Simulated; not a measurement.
# Simulated STM of Ir(111)-(√3×√3)R30°-Ce surface alloy, part 2 of 3

Aim: Tersoff-Hamann images and vacuum spectra of Ir(111)-(√3×√3)R30°-Ce surface alloy.

Plane-wave DFT, PBE-D3(BJ), built-in PAW (the session's first sound run).

So far, work function, upper face (eV): step 2 (relaxing the slab) 2.53.

## Step 3: Band densities for the images

This step: plane-wave DFT, PBE-D3(BJ), built-in PAW; Tersoff-Hamann images.

In the Tersoff-Hamann model the current follows the density of the states between the Fermi level and the bias, at the tip's place. That density is a faint tail, so the mesh is dense, empty bands are added and converged tightly, and narrow windows give the spectrum.

Contents of input.yaml:

```yaml
crystal:
  lattice:
    - [4.7030203061, 0.0, 0.0]
    - [2.3515101531, 4.0729350596, 0.0]
    - [0.0, 0.0, 24.9590751011]
  atoms:
    - { symbol: Ir, position: [0.0, 0.0, 0.3405574912] }
    - { symbol: Ir, position: [0.3333333333, 0.3333333333, 0.3405574912] }
    - { symbol: Ir, position: [0.6666666667, 0.6666666667, 0.3405574912] }
    - { symbol: Ir, position: [1.7e-09, 0.6666666667, 0.4293839011] }
    - { symbol: Ir, position: [0.3333333317, 1.7e-09, 0.4293839011] }
    - { symbol: Ir, position: [0.6666666667, 0.3333333317, 0.4293839011] }
    - { symbol: Ir, position: [-0.0048045352, 0.3381378685, 0.51780178] }
    - { symbol: Ir, position: [0.3381378685, 0.6666666667, 0.51780178] }
    - { symbol: Ir, position: [0.6666666667, -0.0048045352, 0.51780178] }
    - { symbol: Ir, position: [0.0, 0.0, 0.6044695563] }
    - { symbol: Ir, position: [0.3333333333, 0.3333333333, 0.6044695563] }
    - { symbol: Ce, position: [0.6666666667, 0.6666666667, 0.6403373355] }
kpoints:
  mp_grid: { grid: [18, 18, 1] }
hamiltonian:
  xc: pbe
  dispersion: d3bj
scf:
  occupations: { method: fermi_dirac, width: 0.05 }
  convergence: { dr2_threshold: 1.0e-09 }
  n_extra_bands: 25
efield:
  axis: 3
  dipole_correction: true
  ramp_position: 0.97
  ramp_width: 0.06
output:
  band_densities:
    - { e_range: [-0.1, 0] }
    - { e_range: [-0.5, 0] }
    - { e_range: [-1.0, 0] }
    - { e_range: [0, 0.1] }
    - { e_range: [0, 0.5] }
    - { e_range: [0, 1.0] }
    - { e_range: [-2.0, -1.8] }
    - { e_range: [-1.8, -1.6] }
    - { e_range: [-1.6, -1.4] }
    - { e_range: [-1.4, -1.2] }
    - { e_range: [-1.2, -1.0] }
    - { e_range: [-1.0, -0.8] }
    - { e_range: [-0.8, -0.6] }
    - { e_range: [-0.6, -0.4] }
    - { e_range: [-0.4, -0.2] }
    - { e_range: [-0.2, 0.0] }
    - { e_range: [0.0, 0.2] }
    - { e_range: [0.2, 0.4] }
    - { e_range: [0.4, 0.6] }
    - { e_range: [0.6, 0.8] }
    - { e_range: [0.8, 1.0] }
    - { e_range: [1.0, 1.2] }
    - { e_range: [1.2, 1.4] }
    - { e_range: [1.4, 1.6] }
    - { e_range: [1.6, 1.8] }
    - { e_range: [1.8, 2.0] }
  band_residual_tolerance: 0.0001
  dos: { projected: true, e_range: [-5, 4] }
  write_potential: true
  write_density: true
  volumetric_format: npy
```

On the command line:

```bash
$ dft run input.yaml --threads 4 --pin off --max-ram 6144MiB --backend cpu --events-out ev --progress --plain --runs-dir out
```

Numbers of over 12 decimals in the logs are rounded to 6 here.

Output:

```text
Ce: projections on atomic orbitals take those of the free atom [Kr 4d10] 4f1 5s2 5p6 5d1 6s2, of charge +0.00 (hamiltonian.pseudopotentials.projection_atoms); the dataset's partial waves leave at most 1.4e-5 of an orbital's norm unspanned inside its sphere
[...]
Crystal: 12 atoms, lattice volume = 478.093 Å³
Basis set: ecut = 420 eV, 9317 PW (Γ)
Bands: 125, of which v1, the nominal top of the filled ones, is band 100 counted from 1 (99 counted from 0)
Symmetry: 6 space group operations
[...]
k-points: 37 of 324 (time reversal used)
[...]
SCF iter   1: F=—  HF=-137868.058914 eV  |F-HF|=—  |Δ(HF+E_count)|=         —  Δρ=2.64e-2  dr2=2.55e1  ethr=1.77e-3  p=0.361 e·Å  D=1.37e-1 V/Å  ΔV_dip=-3.41 eV  dr2_dipole=9.96e0  V_vac-E_F(+/−)=1.99/5.40 eV  ⟨swp⟩=7.1  Hψ=18698  notcnv=0  defer=65
[...]
SCF iter  12: F=-137867.814563 eV  HF=-137867.814563 eV  |F-HF|=2.91e-11  |Δ(HF+E_count)|=  6.11e-10  Δρ=1.62e-7  dr2=3.82e-10  ethr=1.00e-12  p=0.316 e·Å  D=1.20e-1 V/Å  ΔV_dip=-2.99 eV  dr2_dipole=2.01e-11  V_vac-E_F(+/−)=2.53/5.51 eV  ⟨swp⟩=19.9  Hψ=16063  notcnv=0
SCF 1 converged in 12 iterations: F = -137867.814563 eV  dr2 = 3.82e-10
[...]
NSCF: frozen V_eff on 37 k-points
efield: sawtooth ramp at fractional position 0.9700 (kept from the solve that this one continues, or follows in the run), width 0.0600; the density the first Hamiltonian is built on has a dipole p = 0.316 e·Å; the dipole correction subtracts the counter field D = 1.20e-1 V/Å, which shifts the + side's vacuum level by -2.99 eV against the − side's; the planar-averaged density in the ramp window peaks in size at 3.0e-6 e/Å³
[...]
SCF converged after 12 iterations
Free energy (F): -137867.814563 eV
[...]
Internal energy: -137867.698271 eV  (E = F + TS)
E sigma→0 (E₀):  -137867.756417 eV
Entropy (-TS):   -0.116292 eV (-9.691 meV/atom)
Fermi energy:    6.771501 eV
Dipole field:    D = 0.119648 V/Å  (p = 0.316125 e·Å, saw-weighted, corrected)
Work function:   Φ+ = 2.5276 eV   Φ− = 5.5139 eV
[...]
--- Band table (eV; the first three rows and the last of 37) ---
  k-point 0: bands = [... 96 lower, 6.3514, 6.3514, 6.6332, 6.7208, 6.8375, 6.9665, 6.9665, 7.1327, ... 21 higher]
  k-point 1: bands = [... 96 lower, 6.3333, 6.4269, 6.4885, 6.6081, 6.8151, 6.9594, 7.0105, 7.1153, ... 21 higher]
  k-point 2: bands = [... 96 lower, 6.0936, 6.3457, 6.5432, 6.5715, 6.7858, 6.9632, 7.0766, 7.0987, ... 21 higher]
  k-point 36: bands = [... 96 lower, 6.3881, 6.4401, 6.4401, 6.6764, 6.6764, 6.7288, 6.9478, 7.0081, ... 21 higher]
--- Band densities, each state counted as filled ---
  window                                       electrons  max residual (eV)  cut levels
  e_range: [-0.1, 0]                            0.969136             3.5e-6           0
  e_range: [-0.5, 0]                            6.654321             3.5e-6           0
  e_range: [-1, 0]                             13.777778             3.5e-6           0
  e_range: [0, 0.1]                             1.969136             1.5e-5           0
  e_range: [0, 0.5]                             8.222222             4.7e-5           0
  e_range: [0, 1]                              24.851852             4.7e-5           0
  e_range: [-2, -1.8]                           2.876543             2.4e-6           0
  e_range: [-1.8, -1.6]                         2.814815             2.2e-6           0
  e_range: [-1.6, -1.4]                         2.907407             2.2e-6           0
  e_range: [-1.4, -1.2]                         2.666667             2.1e-6           0
  e_range: [-1.2, -1]                           3.382716             2.4e-6           0
  e_range: [-1, -0.8]                           2.993827             2.0e-6           0
  e_range: [-0.8, -0.6]                         2.833333             2.3e-6           0
  e_range: [-0.6, -0.4]                         2.925926             2.4e-6           0
  e_range: [-0.4, -0.2]                         2.623457             2.3e-6           0
  e_range: [-0.2, 0]                            2.401235             3.5e-6           0
  e_range: [0, 0.2]                             3.197531             2.9e-5           0
  e_range: [0.2, 0.4]                           3.308642             4.7e-5           0
  e_range: [0.4, 0.6]                           4.524691             4.2e-5           0
  e_range: [0.6, 0.8]                           7.771605             3.9e-5           0
  e_range: [0.8, 1]                             6.049383             3.3e-5           0
  e_range: [1, 1.2]                             3.722222             1.3e-5           0
  e_range: [1.2, 1.4]                           1.969136             4.1e-6           0
  e_range: [1.4, 1.6]                           1.364198             3.7e-6           0
  e_range: [1.6, 1.8]                           1.462963             4.0e-6           0
  e_range: [1.8, 2]                             1.086420             4.3e-6           0
```

The job ended after 2 min (4 threads of Intel Xeon Platinum 8375C at 2.90GHz (Ice Lake), shared host; peak memory 3 GiB).

Reading the cycles: dr2 is the Hartree energy of the density residual (eV), the measure of convergence; HF is the Harris–Foulkes estimate of the energy, which meets the free energy F at convergence.

Numbers from this step:

| Property | Result |
| --- | --- |
| energy at zero smearing | -137867.7564 eV |
| work function, upper face | 2.528 eV |
| work function, lower face | 5.514 eV |
| dipole along the normal | 0.3161 e·Å |
| decay constant at -0.1 V | 0.9818 Å⁻¹ |
| decay constant at -0.5 V | 0.9483 Å⁻¹ |
| decay constant at -1 V | 0.9451 Å⁻¹ |
| decay constant at +0.1 V | 0.9381 Å⁻¹ |
| decay constant at +0.5 V | 0.8674 Å⁻¹ |
| decay constant at +1 V | 0.6845 Å⁻¹ |
| step between the vacuum levels | -2.986 eV |

Tip height over the top atom over a1 and a2. Constant current at the density 1.234e-05 e/Å^3, sample bias +0.1 V.

Ten even steps from '0' (3.24 Å) to '9' (3.60 Å):
```
9998754345667889
9998764323456678
8899865311234567
7888876420012345
5788886531000134
5678887642000123
5678988653101234
6788998764212345
6789999875333456
7889999986544566
8889999987655667
8889999998777778
9888889999888888
9988778888888899
9988766778888999
9998755566788999
```
Columns: a1 from 0 to 0.938; rows upwards: a2 from 0 to 0.938.

Tip height over the top atom over a1 and a2. Constant current at the density 5.898e-05 e/Å^3, sample bias +0.5 V.

Values in Å, 16 rows by 16 columns:
```
3.56 3.56 3.55 3.53 3.51 3.48 3.46 3.46 3.45 3.46 3.47 3.48 3.49 3.51 3.53 3.55
3.54 3.55 3.55 3.53 3.51 3.48 3.46 3.44 3.44 3.44 3.44 3.46 3.47 3.49 3.51 3.53
3.52 3.54 3.54 3.53 3.51 3.49 3.46 3.44 3.43 3.42 3.42 3.43 3.45 3.46 3.48 3.51
3.50 3.52 3.53 3.53 3.51 3.49 3.47 3.45 3.43 3.41 3.41 3.42 3.43 3.44 3.46 3.48
3.49 3.51 3.52 3.52 3.52 3.50 3.48 3.46 3.43 3.42 3.41 3.41 3.41 3.43 3.44 3.46
3.48 3.50 3.52 3.52 3.52 3.51 3.49 3.47 3.44 3.42 3.41 3.41 3.41 3.42 3.44 3.46
3.48 3.50 3.52 3.53 3.53 3.52 3.51 3.48 3.46 3.44 3.42 3.41 3.42 3.42 3.44 3.45
3.48 3.50 3.52 3.54 3.54 3.54 3.53 3.50 3.48 3.45 3.44 3.43 3.43 3.43 3.44 3.46
3.48 3.50 3.52 3.54 3.55 3.55 3.54 3.52 3.50 3.48 3.46 3.44 3.44 3.45 3.46 3.47
3.49 3.51 3.53 3.54 3.56 3.56 3.56 3.54 3.52 3.50 3.48 3.46 3.46 3.46 3.47 3.48
3.50 3.51 3.52 3.54 3.55 3.56 3.56 3.55 3.54 3.52 3.50 3.49 3.48 3.48 3.49 3.49
3.51 3.52 3.52 3.53 3.54 3.55 3.56 3.55 3.54 3.53 3.52 3.51 3.50 3.51 3.51 3.51
3.53 3.53 3.52 3.52 3.53 3.54 3.54 3.54 3.54 3.53 3.52 3.52 3.52 3.52 3.53 3.53
3.55 3.54 3.53 3.52 3.52 3.52 3.52 3.52 3.53 3.52 3.52 3.52 3.53 3.54 3.54 3.55
3.56 3.55 3.54 3.52 3.51 3.50 3.50 3.50 3.50 3.51 3.51 3.52 3.53 3.54 3.55 3.56
3.56 3.56 3.54 3.52 3.50 3.49 3.48 3.48 3.48 3.48 3.49 3.50 3.51 3.53 3.55 3.56
```
Columns: a1 from 0 to 0.938; rows upwards: a2 from 0 to 0.938.

Tip height over the top atom over a1 and a2. Constant current at the density 6.726e-04 e/Å^3, sample bias +1 V.

Values in Å, 16 rows by 16 columns:
```
3.469 3.469 3.473 3.481 3.490 3.501 3.511 3.519 3.524 3.524 3.519 3.511 3.501 3.490 3.481 3.473
3.473 3.471 3.473 3.481 3.491 3.504 3.517 3.528 3.536 3.538 3.536 3.528 3.517 3.504 3.491 3.481
3.479 3.474 3.474 3.479 3.490 3.504 3.519 3.533 3.543 3.549 3.549 3.543 3.533 3.519 3.504 3.490
3.487 3.477 3.474 3.477 3.487 3.501 3.517 3.533 3.546 3.555 3.557 3.555 3.546 3.533 3.517 3.501
3.495 3.483 3.476 3.476 3.483 3.495 3.511 3.528 3.543 3.555 3.560 3.560 3.555 3.543 3.528 3.511
3.502 3.488 3.478 3.475 3.478 3.488 3.503 3.519 3.536 3.549 3.557 3.560 3.557 3.549 3.536 3.519
3.508 3.493 3.481 3.475 3.475 3.481 3.493 3.508 3.524 3.538 3.549 3.555 3.555 3.549 3.538 3.524
3.509 3.495 3.483 3.475 3.472 3.475 3.483 3.495 3.509 3.524 3.536 3.543 3.546 3.543 3.536 3.524
3.508 3.495 3.484 3.475 3.471 3.471 3.475 3.484 3.495 3.508 3.519 3.528 3.533 3.533 3.528 3.519
3.503 3.493 3.483 3.475 3.470 3.468 3.470 3.475 3.483 3.493 3.502 3.511 3.517 3.519 3.517 3.511
3.495 3.488 3.481 3.475 3.471 3.468 3.468 3.471 3.475 3.481 3.488 3.495 3.501 3.504 3.504 3.501
3.487 3.483 3.478 3.475 3.472 3.471 3.470 3.471 3.472 3.475 3.478 3.483 3.487 3.490 3.491 3.490
3.479 3.477 3.476 3.475 3.475 3.475 3.475 3.475 3.475 3.475 3.475 3.476 3.477 3.479 3.481 3.481
3.473 3.474 3.474 3.476 3.478 3.481 3.483 3.484 3.483 3.481 3.478 3.476 3.474 3.474 3.473 3.473
3.469 3.471 3.474 3.477 3.483 3.488 3.493 3.495 3.495 3.493 3.488 3.483 3.477 3.474 3.471 3.469
3.468 3.469 3.473 3.479 3.487 3.495 3.502 3.508 3.509 3.508 3.503 3.495 3.487 3.479 3.473 3.469
```
Columns: a1 from 0 to 0.938; rows upwards: a2 from 0 to 0.938.

Tip height over the top atom over a1 and a2. Constant current at the density 4.970e-05 e/Å^3, sample bias -0.5 V.

Ten even steps from '0' (3.36 Å) to '9' (3.56 Å):
```
9998765444556789
9998764322345678
8898764321123467
7888765310001346
6788875420000235
6788876531000124
5788887642100124
5788998754221234
6789999875433345
6789999987654455
7789999988766666
7888999998877777
8888889998888888
9988888888888899
9988777777788999
9998766556677899
```
Columns: a1 from 0 to 0.938; rows upwards: a2 from 0 to 0.938.

Density over a1 and a2. Constant height 3.5 Å over the top atom, sample bias -0.5 V.

Ten even steps from '_' (3.87 × 1e-5 e/Å³) to '@' (5.63 × 1e-5 e/Å³):
```
@@@@@@%%**++==------==++**##%%@@
@@@@@@%%##++==--::::::--==++##%%
##%%%%%%##++==::........::==++**
**##%%%%##**==::..______..::==++
++####%%##**++--..________..--==
++**##%%%%##**==::..______..::--
++**##%%%%%%**++--::..____..::--
++**##%%@@%%##**++--::......::--
++**##%%@@@@%%##**++----::::--==
****##%%@@@@@@%%##**++========++
**##%%%%@@@@@@@@%%##**++++++++**
####%%%%@@@@@@@@@@%%####****####
%%%%%%%%%%%%%%%%%%%%%%######%%%%
@@%%%%############%%%%%%%%%%@@@@
@@@@%%####**********####%%%%@@@@
@@@@@@##**++++++++++****##%%@@@@
```
Columns: a1 from 0 to 0.938; rows upwards: a2 from 0 to 0.938.

Table of local density of states 4 A over the top atom by energy, zero at the Fermi level; values in e/(Å³ eV):

| energy (eV) | mean over the cell | over Ce (atom 12) | over Ir (atom 10) |
| --- | --- | --- | --- |
| -1.90 | 6.2e-6 | 5.8e-6 | 6.5e-6 |
| -1.70 | 1.7e-5 | 9.2e-6 | 2.1e-5 |
| -1.50 | 4.6e-5 | 3.0e-5 | 5.3e-5 |
| -1.30 | 1.9e-5 | 8.9e-6 | 2.3e-5 |
| -1.10 | 3.6e-5 | 2.0e-5 | 4.4e-5 |
| -0.90 | 3.7e-5 | 2.3e-5 | 4.5e-5 |
| -0.70 | 1.1e-4 | 9.0e-5 | 1.3e-4 |
| -0.50 | 5.7e-5 | 4.5e-5 | 6.3e-5 |
| -0.30 | 3.6e-5 | 3.2e-5 | 3.9e-5 |
| -0.10 | 3.7e-5 | 2.7e-5 | 4.3e-5 |
| -0.05 | 2.8e-5 | 2.2e-5 | 3.1e-5 |
| 0.05 | 4.8e-5 | 3.6e-5 | 5.5e-5 |
| 0.10 | 4.3e-5 | 3.5e-5 | 4.8e-5 |
| 0.30 | 4.2e-5 | 3.5e-5 | 4.6e-5 |
| 0.50 | 1.6e-4 | 1.8e-4 | 1.5e-4 |
| 0.70 | 9.0e-4 | 9.5e-4 | 8.7e-4 |
| 0.90 | 5.7e-4 | 5.7e-4 | 5.6e-4 |
| 1.10 | 6.8e-4 | 7.0e-4 | 6.7e-4 |
| 1.30 | 0.00480 | 0.00524 | 0.00459 |
| 1.50 | 0.00386 | 0.00430 | 0.00365 |
| 1.70 | 0.00472 | 0.00532 | 0.00443 |
| 1.90 | 0.00320 | 0.00403 | 0.00281 |

States from -0.1 to 0 eV. Table of planar mean of the window's density by height over the top atom:

| height over the top atom (Å) | planar mean of the window's density (e/Å³) |
| --- | --- |
| 1.50 | 3.8e-4 |
| 1.75 | 2.3e-4 |
| 2.00 | 1.4e-4 |
| 2.25 | 8.4e-5 |
| 2.50 | 5.2e-5 |
| 2.75 | 3.2e-5 |
| 3.00 | 1.9e-5 |
| 3.25 | 1.2e-5 |
| 3.50 | 7.4e-6 |
| 3.75 | 4.5e-6 |
| 4.00 | 2.8e-6 |
| 4.25 | 1.7e-6 |
| 4.50 | 1.0e-6 |
| 4.75 | 6.3e-7 |
| 5.00 | 3.8e-7 |
| 5.25 | 2.3e-7 |
| 5.50 | 1.4e-7 |
| 5.75 | 8.7e-8 |
| 6.00 | 5.3e-8 |
| 6.25 | 3.2e-8 |
| 6.50 | 2.0e-8 |
| 6.75 | 1.2e-8 |
| 7.00 | 7.3e-9 |

Projected DOS per atom over height of the atomic layer and energy from the Fermi level. Layers: Ir3 Ir3 Ir3 Ir2 Ce from below.

Values in states/eV, 22 rows by 5 columns, each cell a mean:
```
 0.2  0.2  0.2  0.2  2.0
 0.2  0.2  0.2  0.1  1.0
 0.2  0.2  0.2  0.2  1.7
 0.2  0.2  0.3  0.3  1.9
 0.3  0.3  0.4  0.3  2.2
 0.4  0.3  0.4  0.5  1.8
 0.6  0.5  0.8  0.8  2.8
 1.0  1.5  1.3  1.2 14.9
 1.4  1.3  1.0  0.6 13.6
 1.4  1.2  0.9  0.7  2.2
 1.3  1.0  1.0  1.0  1.5
 1.2  0.9  1.0  1.3  1.4
 1.6  1.1  1.1  1.5  1.0
 1.3  0.7  1.2  1.6  1.2
 1.3  0.9  1.0  1.7  0.9
 1.3  0.8  0.8  1.5  1.0
 2.0  1.1  1.1  1.6  0.5
 1.9  1.3  1.5  1.4  0.3
 1.7  1.6  1.5  1.7  0.5
 1.1  1.2  0.9  1.3  0.3
 0.8  1.2  1.2  1.4  0.3
 0.9  1.0  1.3  1.6  0.4
```
Columns: height of the atomic layer (Å) from 8.5 to 16.0 (not evenly spaced); rows upwards: energy from the Fermi level (eV) from -4.97 to 3.92.

Band density in the ca plane at fractional y = 0.667, with atoms of Ir and Ce within 0.2 Å of it.

Ten steps, logarithmic in the rise over the least value, from '0' (0.00 × 1e-2 Å⁻³) to '9' (7.77 × 1e-2 Å⁻³), each cell a mean:
```
12221136777531111111122321100000000000000000
34553235777521122111112333100000000000000000
46775522444211221111125775310000000000000000
67778730111001111111247997300000000000000000
56677631121001221111247997310000000000000000
34566411222113553322224565310000000000000000
22333201222115776642222233210000000000000000
11111001111026777642211122110000000000000000
11111001222036777532111222110000000000000000
22222114565313467421111222110000000000000000
22221126787521233210112222110000000000000000
11111025777521111101123322100000000000000000
```
Columns run along c (16.0 Å, from fractional 0.30 to 0.94 of the cell), rows up along a (4.7 Å). Atoms in or near the plane, at fractional coordinates: Ir at (0.34, 0.67), Ir at (0.43, 0.00), Ir at (0.52, 0.34), Ce at (0.64, 0.67).

Band density in the ca plane at fractional y = 0.667, with atoms of Ir and Ce within 0.2 Å of it.

Ten steps, logarithmic in the rise over the least value, from '0' (0.00 Å⁻³) to '9' (0.50 Å⁻³), each cell a mean:
```
12221136777521111111223321100000000000000000
34554235667521222211223433210000000000000000
46776522333211222221125775310000000000000000
57778730111001111111247997200000000000000000
57777631111101222221237996310000000000000000
35566421222113554432235554310000000000000000
22333211221125777643222222210000000000000000
11111101111036777643222211100000000000000000
12121101221136777532112221100000000000000000
22222124554324566421112221100000000000000000
22221136777522334211122221100000000000000000
11111135777521122111223321100000000000000000
```
Columns run along c (16.0 Å, from fractional 0.30 to 0.94 of the cell), rows up along a (4.7 Å). Atoms in or near the plane, at fractional coordinates: Ir at (0.34, 0.67), Ir at (0.43, 0.00), Ir at (0.52, 0.34), Ce at (0.64, 0.67).

Band density in the ca plane at fractional y = 0.667, with atoms of Ir and Ce within 0.2 Å of it.

Ten steps, logarithmic in the rise over the least value, from '0' (0.00 × 1e-1 Å⁻³) to '9' (8.09 × 1e-1 Å⁻³), each cell a mean:
```
22322236777631122112233332210000000000000000
35654334667522232222223443210000000000000000
57877632344211222222235776310000000000000000
67888731121101111221247997310000000000000000
57788631122112222222247996310000000000000000
45677521222124665432235664310000000000000000
33444311221136877643223222210000000000000000
22222111211136777643222222110000000000000000
22222112222136778642122222110000000000000000
23332224554324667531112332210000000000000000
22332236777522344311223332210000000000000000
22221236777631122111233332210000000000000000
```
Columns run along c (16.0 Å, from fractional 0.30 to 0.94 of the cell), rows up along a (4.7 Å). Atoms in or near the plane, at fractional coordinates: Ir at (0.34, 0.67), Ir at (0.43, 0.00), Ir at (0.52, 0.34), Ce at (0.64, 0.67).

By hand: a state at energy E under a flat barrier decays with κ = 0.512 √(barrier in eV) Å⁻¹. For the window at +0.1 V the mean barrier is 2.53 − (+0.05) = 2.48 eV, so κ = 0.81 Å⁻¹ for states at the zone centre; the fit gives 0.94 Å⁻¹. It is larger, as for states with momentum along the surface, which decay faster.

Over the biases and setpoints the corrugation runs from 0.093 to 0.37 Å.

(Part 2 of 3 ends here.)

[Logs are printed without paths, hosts, clocks, repeated set-up lines and the standing remarks that a program may print on its own settings, such as how far it seeks lower states.]

[Hosts, paths, dates, database ids (printed as entryN), source tags and the programs' standing remarks are cut or masked in the printed files.]
